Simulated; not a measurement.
**Core levels around N_C-V_Si in SiC (F-43m)**

The cell holds 63 atoms: 31 Si, 31 C and 1 N. Its edges and angles: a = 8.713 Å, b = 8.713 Å, c = 8.713 Å, α = 90.0°, β = 90.0°, γ = 90.0°. It derives from SiC (space group F-43m). Nearest the centre at fractional (0.438, 0.438, 0.438): N8 at 1.18 Å, Si19 at 2.35 Å, Si34 at 2.35 Å, Si12 at 2.35 Å, C53 at 2.57 Å, C31 at 2.58 Å, C46 at 2.58 Å, C23 at 3.19 Å.

- method: plane-wave PAW DFT, r2SCAN; core-level binding energies by total-energy differences with a full core hole, atom by atom
- program: unnamed code
- settings: cutoff 500 eV, 1×1×1 k-mesh, smearing width 0.01 eV, host energy dense -445.667 eV/atom, host miss at planned k 0.0619698 eV/atom, planned k 1x1x1 Gamma-centred, labelled Si_a: 0, C_b: 62, N_c: 7, Si_d: 18, C_e: 52, C_f: 22, Si_g: 49, PAW set soft 2, cell from the host's, relaxed in a run of its own
- cost: 1 run, 3.2 min in all on 4 threads of Arm Neoverse V2, shared host (the runs of this entry)
- notes: In doubt: the core-hole state may not be the lowest, which bears on core levels. The run is spin-polarised, with a total moment of 1.00 μB a cell (absolute 2.94). One k-point samples the zone, so gaps and level spacings can miss the band edges. The program’s warnings: locked moment state unchecked and stability check not made. What this leaves open: sampling at the zone centre alone can move energies of charged and open-shell states by tenths of an eV or more in cells of this size; the images are only 8.7 Å apart; r2SCAN makes the gap too small and tends to spread out bound carriers; force components of up to 0.24 eV/Å remain in a run at the final settings.
- shift of C 1s on C53, 2.6 Å from the centre: -0.64 eV
- shift of Si 2p on Si19, 2.3 Å from the centre: +0.31 eV
- shift of Si 2p on Si50, 3.2 Å from the centre: -0.17 eV
- shift of C 1s on C23, 3.2 Å from the centre: +0.09 eV

The largest shift is -0.64 eV, on C53: a lower binding energy, as for an atom that has gained charge or whose hole is screened by the defect's electrons. Total-energy differences hold the final-state screening. The far atom is only some ångströms off, so it stands for the bulk roughly; holes see their images.

[Hosts, paths, dates, database ids (printed as entryN), source tags and the programs' standing remarks are cut or masked in the printed files.]
